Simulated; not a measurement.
# Effective band structure of Be10PdCo (Co on 50 % of the Pd sites, one arrangement), part 5 of 5

Aim: the bands of Be10PdCo (Co on 50 % of the Pd sites, one arrangement) unfolded onto the small cell's zone, to see what the second element does to them. Spin–orbit coupling is left out of the bands unless a step names it.

DFT, PBEsol, plane-wave PAW, default files, scalar-relativistic.

So far. Step 3 (Unfolding onto the small cell): The largest force component on a free atom is 0.011 eV/Å, so the atoms are at rest for these settings too. The starting moments died away, so the state found is non-magnetic. At the Fermi level the DOS is 4.94 states/eV a cell. Step 4 (Before relaxation): No moment survives the cycle: this start ends non-magnetic.

The structure was built from a prototype and need not be the compound's stable phase.

## (5) Another try

In this try the input is made faulty on purpose, to show what that does.

This step: DFT, PBEsol, plane-wave PAW, default files, scalar-relativistic; changed: scf.max_iter = 5.

input.yaml reads:

```yaml
crystal:
  lattice:
    - [5.8458443897, 0.0, 0.0]
    - [0.0, 5.8458443897, 0.0]
    - [0.0, 0.0, 5.8458443897]
  atoms:
    - { symbol: Co, position: [0.0, 0.0, 0.0], spin: 2.0 }
    - { symbol: Co, position: [0.5, 0.5, 0.0], spin: 2.0 }
    - { symbol: Pd, position: [0.5, 0.0, 0.5] }
    - { symbol: Pd, position: [0.0, 0.5, 0.5] }
    - { symbol: Be, position: [0.3780152597, 0.3780152597, 0.3671564809] }
    - { symbol: Be, position: [0.8780152597, 0.8780152597, 0.3671564809] }
    - { symbol: Be, position: [0.8721265233, 0.3721265233, 0.881741183] }
    - { symbol: Be, position: [0.3721265233, 0.8721265233, 0.881741183] }
    - { symbol: Be, position: [0.3780152597, 0.6219847403, 0.6328435191] }
    - { symbol: Be, position: [0.8780152597, 0.1219847403, 0.6328435191] }
    - { symbol: Be, position: [0.8721265233, 0.6278734767, 0.118258817] }
    - { symbol: Be, position: [0.3721265233, 0.1278734767, 0.118258817] }
    - { symbol: Be, position: [0.6219847403, 0.6219847403, 0.3671564809] }
    - { symbol: Be, position: [0.1219847403, 0.1219847403, 0.3671564809] }
    - { symbol: Be, position: [0.1278734767, 0.6278734767, 0.881741183] }
    - { symbol: Be, position: [0.6278734767, 0.1278734767, 0.881741183] }
    - { symbol: Be, position: [0.6219847403, 0.3780152597, 0.6328435191] }
    - { symbol: Be, position: [0.1219847403, 0.8780152597, 0.6328435191] }
    - { symbol: Be, position: [0.1278734767, 0.3721265233, 0.118258817] }
    - { symbol: Be, position: [0.6278734767, 0.8721265233, 0.118258817] }
    - { symbol: Be, position: [0.75, 0.75, 0.7634999154] }
    - { symbol: Be, position: [0.25, 0.25, 0.7634999154] }
    - { symbol: Be, position: [0.25, 0.75, 0.2365000846] }
    - { symbol: Be, position: [0.75, 0.25, 0.2365000846] }
magnetization:
  spin_polarized: true
kpoints:
  mp_grid: { grid: [6, 6, 6] }
scf:
  occupations: { method: fermi_dirac, width: 0.05 }
  n_extra_bands: 25
  max_iter: 5
hamiltonian:
  xc: pbesol
  pseudopotentials: { kind: paw }
output:
  forces: true
  stress: true
  eigenstates:
    kpoints:
      - [0.0, 0.0, 0.0]
      - [0.0, 0.0, -0.25]
      - [0.0, 0.0, -0.5]
      - [0.0, 0.0, 0.25]
      - [0.125, 0.125, 0.0]
      - [0.25, 0.25, 0.0]
      # [... 11 more points ...]
      - [0.5, 0.0, 0.0]
      - [0.25, 0.0, 0.0]
    e_range: [-9.0, 4.0]
    unfold: { supercell_matrix: [[-1, 1, 1], [1, -1, 1], [1, 1, -1]] }
```

Command:

```bash
$ dft run input.yaml --threads 8 --pin off --max-ram 12288MiB --backend cpu --events-out ev --progress --plain --runs-dir out
```

Numbers of over 12 decimals in the logs are rounded to 6 here.

What it wrote:

```text
Warning: the band count 80 (scf.n_extra_bands) hosts the net moment |M| = 4.0000 μB (N_el = 110) but caps the reachable moment at 2·n_bands − N_el = 50.0000 μB, below the 81 bands that the automatic rule leaves for it — a moment growing past the seed, or the majority channel's smearing tail, pins there with fewer empty majority states than that count leaves; raise or omit scf.n_extra_bands unless the cap is intended
scf.n_extra_bands = 25 over 55 filled bands (N_el = 110.0): the run solves 80 bands
Engine: dft, aarch64-unknown-linux-gnu
Pseudopotentials: kind: paw
Pseudopotential: Co, paw, valence charge 17, recommended cutoff 420 eV (normal), Co.paw
Pseudopotential: Pd, paw, valence charge 18, recommended cutoff 420 eV (normal), Pd.paw
Pseudopotential: Be, paw, valence charge 2, recommended cutoff 420 eV (normal), Be.paw
Functional definition: PBEsol
  exchange = pbesol_x
  correlation = pbesol_c
Crystal: 24 atoms, lattice volume = 199.775 Å³
Basis set: ecut = 420 eV, 3887 PW (Γ), exchange–correlation on 80×80×80 points (8 copies of the dense FFT grid, shifted against one another)
Bands: 80, of which v1, the nominal top of the filled ones, is band 55 counted from 1 (54 counted from 0)
Symmetry: 16 space group operations
Space group: P-4m2 (ITA 115), of the structure as read, at distance tolerance 5.8e-5 Å
Magnetic group: BNS 115.283 (UNI 943), of the structure as read, at distance tolerance 5.8e-5 Å
k-points: 40 of 216 (time reversal used)
Non-local potential: Co, projectors of the file, l = 0: 3, l = 1: 2, l = 2: 3, l = 3: 1
Non-local potential: Pd, projectors of the file, l = 0: 2, l = 1: 2, l = 2: 2, l = 3: 1
Non-local potential: Be, projectors of the file, l = 0: 2, l = 1: 2, l = 2: 1
PAW form: soft (Blöchl's): semilocal exchange-correlation on the pseudo side does not see the compensation charge
PAW frozen core: Co, regenerated for the run's functional, and the local potential with it (the file was generated under x = pbe(κ = 0.804, μ = 0.219515), c = pbe(β = 0.066725))
PAW frozen core: Pd, regenerated for the run's functional, and the local potential with it (the file was generated under x = pbe(κ = 0.804, μ = 0.219515), c = pbe(β = 0.066725))
PAW frozen core: Be, regenerated for the run's functional, and the local potential with it (the file was generated under x = pbe(κ = 0.804, μ = 0.219515), c = pbe(β = 0.066725))
PAW one-centre angular grid: Co, 590 points (default); XC on 64 Gauss nodes
PAW one-centre angular grid: Pd, 590 points (default); XC on 64 Gauss nodes
PAW one-centre angular grid: Be, 110 points (default); XC on 64 Gauss nodes
Initial density: superposition of atomic densities (chi_scale 0.1, normalization cell, long waves kept (reshape's long-wave potential 0.14 eV rms))
Starting moments: Σ|m| = 4 μB on 2 of 24 sites
Initial wavefunctions: pseudopotential atomic-orbital guess
Functional: x = pbesol(κ = 0.804, μ = 0.123457), c = pbesol(β = 0.046)
SCF iter   1: F=—  HF=-25874.320947 eV  |F-HF|=—  |Δ(HF+E_count)|=         —  Δρ=2.18e-1 (↑1.92e-1 ↓2.18e-1)  dr2=6.57e2  dr2_m=1.14e1  M=0.280 μB ∫|m|=0.685 μB  β_m=0.30  ethr=3.10e-3  ⟨swp⟩=9.7  Hψ=38742  notcnv=0  defer=368
Mixer restart at iter 1: flushing history
preconditioner: auto → Kerker (q_TF=auto, 2.470 Å⁻¹)  [metal: Δε(μ)=0.003 eV  Ē_g=8.702 eV  σ=0.050 eV  W_gap=0.01  n_scr=56 (ndim 8)  ℏωp=23.2 eV  f_vac=0.000  D(μ)=7.19/eV (n_scr^D=56)]
spin=Collinear: Kerker preconditioning applied to the charge; magnetization (m = ρ↑ − ρ↓) channel mixes plain (no charge-response kernel on spin).
SCF iter   2: F=—  HF=-25816.818532 eV  |F-HF|=—  |Δ(HF+E_count)|=    5.75e1  Δρ=7.46e-2 (↑7.46e-2 ↓5.57e-2)  dr2=1.48e1  dr2_m=6.12e0  M=0.209 μB ∫|m|=0.629 μB  β_m=0.31  ethr=3.10e-3  ⟨swp⟩=4.4  Hψ=16990  notcnv=0  defer=1045
SCF iter   3: F=—  HF=-25814.743139 eV  |F-HF|=—  |Δ(HF+E_count)|=    2.08e0  Δρ=5.27e-2 (↑3.94e-2 ↓5.27e-2)  dr2=1.08e1  dr2_m=3.14e0  M=0.152 μB ∫|m|=0.479 μB  β_m=0.55  ethr=3.10e-3  ⟨swp⟩=12.0  Hψ=54016  notcnv=0
SCF iter   4: F=—  HF=-25814.103904 eV  |F-HF|=—  |Δ(HF+E_count)|=   6.39e-1  Δρ=4.04e-2 (↑4.04e-2 ↓2.67e-2)  dr2=5.52e0  dr2_m=9.79e-2  M=0.034 μB ∫|m|=0.154 μB  β_m=0.45  ethr=3.10e-3  ⟨swp⟩=9.1  Hψ=49476  notcnv=0
SCF iter   5: F=—  HF=-25812.990203 eV  |F-HF|=—  |Δ(HF+E_count)|=    1.11e0  Δρ=4.74e-3 (↑4.74e-3 ↓4.55e-3)  dr2=4.89e-1  dr2_m=2.11e-3  M=-0.004 μB ∫|m|=0.050 μB  β_m=0.66  ethr=3.10e-3  ⟨swp⟩=7.7  Hψ=46963  notcnv=0
Error: did not converge after 5 iterations: dr2 = 4.89e-1 (threshold 1.00e-7), under the density mixer `msr1`, which `scf.mixing.algorithm: auto` chose by the deck's other keys (type `scf.mixing.algorithm: msr1` to keep it); raise `scf.max_iter`, which need not help a stalled SCF, or adjust the mixing (`scf.mixing`) or, under a smearing, its width (`scf.occupations.width`, in either direction: another width is another result); this SCF holds its density and magnetisation to the symmetry operations that it keeps, and cannot end on a state that breaks one of them: if the state sought breaks one, re-run with `crystal.symmetry.detect: [rest of the remark cut]
```

It took 56 s on 8 threads of Arm Neoverse N1, shared host; peak memory 1.5 GiB.

Residual by cycle:

cycle, log10 residual and a bar from the least value:
```
        1        2.8 ##############################
        2        1.2 ##############
        3        1.0 #############
        4        0.7 ##########
        5       -0.3
```

No converged result was reached; the numbers in the log don't describe the system.

After 5 cycles the residual stands at 0.49. The cap of 5 cycles in the input ended the loop.

The program's message: “Error: did not converge after 5 iterations: dr2 = 4.89e-1 (threshold 1.00e-7), under the density mixer `msr1`, which `scf.mixing.algorithm: auto` chose by the deck's other keys (type `scf.mixing.algor …”

The fault put into the input: too few SCF iterations (scf.max_iter = 5).

## (6) Outcome

```json
{"least gap of the main run, on its meshes and path": "under 0.05 eV or none", "weight of the stored levels near the edges (6 eV each way at most) held by levels of under half a state": "26 %, in 14.7 levels a point", "strongest listed peak within 13 eV of the zero, at 1486.7 eV": "4.5 eV binding, mostly Pd 4d", "strongest listed peak within 13 eV of the zero, at 21.2 eV": "3.6 eV binding, mostly Pd 4d", "Co 3d centre of the filled part": "-1.61 eV (8.3 states an atom)"}
```

In Be10PdCo (Co on 50 % of the Pd sites, one arrangement), 30 % of the unfolded weight of the stored levels near the edges (6 eV each way at most) lies in levels of weight 0.8 or more, which follow one band of the small cell, and 26 % in levels under 0.5 (counting the strongest levels, 40 or so a point); close or degenerate levels can share a band's weight without a visible splitting, and the cell has no clear gap on its mesh. At 21.2 eV the valence spectrum has its highest listed peaks within 10.8 eV at 1.0 eV (mixed, Co 3d leading), 3.6 eV (Pd 4d) and 4.5 eV (Pd 4d). At 1486.7 eV the valence spectrum has its highest listed peaks within 11.4 eV at 1.1 eV (Co 3d), 1.8 eV (mixed, Co 3d leading), 3.6 eV (Pd 4d) and 4.5 eV (Pd 4d). The shell named is the one with most of the intensity, cross sections included, not always the one with most states there. In the main run, from 1486.7 eV towards hard X-rays the Co 4s share grows by 22 points, as its cross section falls more slowly with photon energy than those of the shells it gains on. Spin–orbit coupling is left out, which matters for the heavy atoms here. Point labels of the unfolded spectra are those of the small cell's ideal zone; band tables of other cells use their own zones, and a strained cell shifts the points a little. One cell of 24 atoms and one direction of each star were sampled; over many such cells the split levels would merge into broadened bands.

[Logs are printed without paths, hosts, clocks, repeated set-up lines and the standing remarks that a program may print on its own settings, such as how far it seeks lower states.]

[Hosts, paths, dates, database ids (printed as entryN), source tags and the programs' standing remarks are cut or masked in the printed files.]

[Maps of the electrostatic potential energy from the program leave out the sawtooth potential of an applied field or a dipole correction, so their vacuum need not be flat; work functions include it.]
